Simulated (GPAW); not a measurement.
# Local fields in the sheet polarisability of CaS (honeycomb monolayer), part 2 of 2

Wanted: the sheet polarisability of CaS (honeycomb monolayer), with cost.

GPAW 26.7.0; LDA and many-body steps on it, plane waves.

So far. Step 3 (RPA response): The static value is 0.77. Step 4 (RPA response, local-field cutoff (12×12×1 mesh, 264 …): The static value is 0.80.

**6. RPA response, scissors (12×12×1 mesh, 264 bands, screening to 50 eV, broadening 0.2 eV)**

Level of this step: linear response, RPA, on LDA, plane waves, PAW (GPAW).

Input file run.py:

```python
import json
import numpy as np
from gpaw.mpi import world
from gpaw.response.df import DielectricFunction

df = DielectricFunction('full.gpw',
    ecut=50,
    nbands=264,
    eta=0.2,
    frequencies={'type': 'nonlinear', 'domega0': 0.05, 'omega2': 10.0},
    intraband=False,
    truncation='2D',
    eshift=1.5,
    txt='df.txt')
res = {'optical': {}, 'eels': []}
for d in 'x':
    y0, y = df.get_polarizability(direction=d, xc='RPA', filename=None)
    res['optical'][d] = [y0.real, y0.imag, y.real, y.imag]
res['w'] = df.get_frequencies()
for q_c in []:
    res['eels'].append(df.get_eels_spectrum(q_c=q_c, xc='RPA', filename=None))

if world.rank == 0:
    with open('result.json', 'w') as f:
        json.dump(res, f, default=lambda x: x.tolist())
```

Started as:

```sh
$ mpirun -n 4 gpaw python run.py
```

Numbers of over 12 decimals in the logs are rounded to 6 here.

The program printed:

```text
Using integrator: PointIntegrator
NonLinearFrequencyDescriptor(from 0.000 to 111.651 eV, 398 points)
Nonperiodic BCs:  [False False  True]
Using integrator: PointIntegrator
NonLinearFrequencyDescriptor(from 0.000 to 111.651 eV, 398 points)
Nonperiodic BCs:  [False False  True]

Calculating chi0 body with:
    Ground state adapter containing:
    Number of spins: 1
    Number of kpoints: 144
    Number of irreducible kpoints: 19
    Number of completely occupied states: 8
    Number of partially occupied states: 8
    Occupied states memory: 3.9375 M / cpu

[...]
Ground state adapter containing:
    Number of spins: 1
    Number of kpoints: 144
    Number of irreducible kpoints: 19
    Number of completely occupied states: 8
    Number of partially occupied states: 8
    Occupied states memory: 3.9375 M / cpu

    Linear response parametrization:
    Number of frequency points: 398
    Planewave cutoff: 50.0
    Number of bands: 264
    Number of planewaves: 163
    Broadening (eta): 0.2
Integrating chi0 head and wings.

Symmetries of q_c:
    Direct symmetries (Uq -> q): 6
    Indirect symmetries (TUq -> q): 6
In total 12 allowed symmetries.

  [... matrices ...]
19 groups of equivalent kpoints. 86.805556% reduction.

Integral kind: spectral function wings
```

It took 20 s on 4 MPI ranks of Arm Neoverse V1, shared host; peak memory 2.9 GiB.

This step gave:

```
static polarisability of the sheet (Å) : 0.6397
the same without local fields          : 0.8129
```

The static value is 0.64.

**7. RPA response, q off the mesh (12×12×1 mesh, 264 bands, screening to 30 eV, broadening 0.2 eV)**

run.py, as its differences from that of step 6:

```diff
@@ -6,3 +6,3 @@
 df = DielectricFunction('full.gpw',
-    ecut=50,
+    ecut=30,
     nbands=264,
@@ -12,3 +12,2 @@
     truncation='2D',
-    eshift=1.5,
     txt='df.txt')
@@ -19,3 +18,3 @@
 res['w'] = df.get_frequencies()
-for q_c in []:
+for q_c in [[0.137, 0, 0]]:
     res['eels'].append(df.get_eels_spectrum(q_c=q_c, xc='RPA', filename=None))
```

Started as:

```sh
$ mpirun -n 4 gpaw python run.py
```

The program printed:

```text
Using integrator: PointIntegrator
NonLinearFrequencyDescriptor(from 0.000 to 111.651 eV, 398 points)
Nonperiodic BCs:  [False False  True]
Using integrator: PointIntegrator
NonLinearFrequencyDescriptor(from 0.000 to 111.651 eV, 398 points)
Nonperiodic BCs:  [False False  True]

Calculating chi0 body with:
    Ground state adapter containing:
    Number of spins: 1
    Number of kpoints: 144
    Number of irreducible kpoints: 19
    Number of completely occupied states: 8
    Number of partially occupied states: 8
    Occupied states memory: 3.9375 M / cpu

[...]
Number of frequency points: 398
    Planewave cutoff: 30.0
    Number of bands: 264
    Number of planewaves: 65
    Broadening (eta): 0.2
    comm.size: 4
    kncomm.size: 4
    blockcomm.size: 1

    Memory estimate of potentially large arrays:
        chi0_wGG: 25.658417 M / cpu
Integrating chi0 body.

Symmetries of q_c:
    Direct symmetries (Uq -> q): 2
    Indirect symmetries (TUq -> q): 0
In total 2 allowed symmetries.

  [... matrices ...]
78 groups of equivalent kpoints. 45.833333% reduction.

Integral kind: spectral function

--- the script ended with ---
ValueError: Requested k-point is not on the grid. Please check that your q-points of interest are commensurate with the k-point grid.
```

Elapsed: 27 s, on 4 MPI ranks; peak memory 1.8 GiB.

The run stopped with an error after 27 s.

The program's words: ValueError: Requested k-point is not on the grid. Please check that your q-points of interest are commensurate with the k-point grid.

The fault put into this input: q off the mesh.

**8. The runs together**

Times are wall times on 4 MPI ranks of Arm Neoverse V1, shared host, good to a factor of about two.

The polarisability of a sheet is α = (ε − 1) L / 4π, with L the height of the cell, and does not depend on L.

```
                                                                                              run  static polarisability (Å)  without local fields     time
                                                                                     RPA response                       0.77                  1.01  2.5 min
RPA response, local-field cutoff (12×12×1 mesh, 264 bands, screening to 15 eV, broadening 0.2 eV)                       0.80                  1.01     30 s
        RPA response, fewer bands (12×12×1 mesh, 10 bands, screening to 50 eV, broadening 0.2 eV)                       0.35                  0.39    5.6 s
          RPA response, scissors (12×12×1 mesh, 264 bands, screening to 50 eV, broadening 0.2 eV)                       0.64                  0.81     20 s
```

**9. Outcome**

| Quantity | Value |
| --- | --- |
| RPA response | static polarisability (Å) 0.77 |
| RPA response, local-field cutoff (12×12×1 mesh, 264 bands, screening to 15 eV, broadening 0.2 eV) | static polarisability (Å) 0.80 |
| RPA response, fewer bands (12×12×1 mesh, 10 bands, screening to 50 eV, broadening 0.2 eV) | static polarisability (Å) 0.35 |
| RPA response, scissors (12×12×1 mesh, 264 bands, screening to 50 eV, broadening 0.2 eV) | static polarisability (Å) 0.64 |

In words: In the optical limit the electronic static polarisability (Å) is 0.77, against 1.01 without local fields. RPA response, local-field cutoff (12×12×1 mesh, 264 bands, screening to 15 eV, broadening 0.2 eV): static polarisability (Å) = 0.80. RPA response, fewer bands (12×12×1 mesh, 10 bands, screening to 50 eV, broadening 0.2 eV): static polarisability (Å) = 0.35. RPA response, scissors (12×12×1 mesh, 264 bands, screening to 50 eV, broadening 0.2 eV): static polarisability (Å) = 0.64. ε(0) converges slowly with a Γ-centred mesh, and this one is not shown settled. Unless a shift is named, the levels are those of the density functional, and only a kernel with a long-range part can bind an exciton.

[Paths, hosts, dates, memory and timing lines, banners, echoed tables and standing remarks are left out of the program output.]

[Logs are printed without paths, hosts, clocks, repeated set-up lines and the standing remarks that a program may print on its own settings, such as how far it seeks lower states.]

[Runs of the session that timed out or met a known fault of the program may be left out.]

[Hosts, paths, dates, database ids (printed as entryN), source tags and the programs' standing remarks are cut or masked in the printed files.]
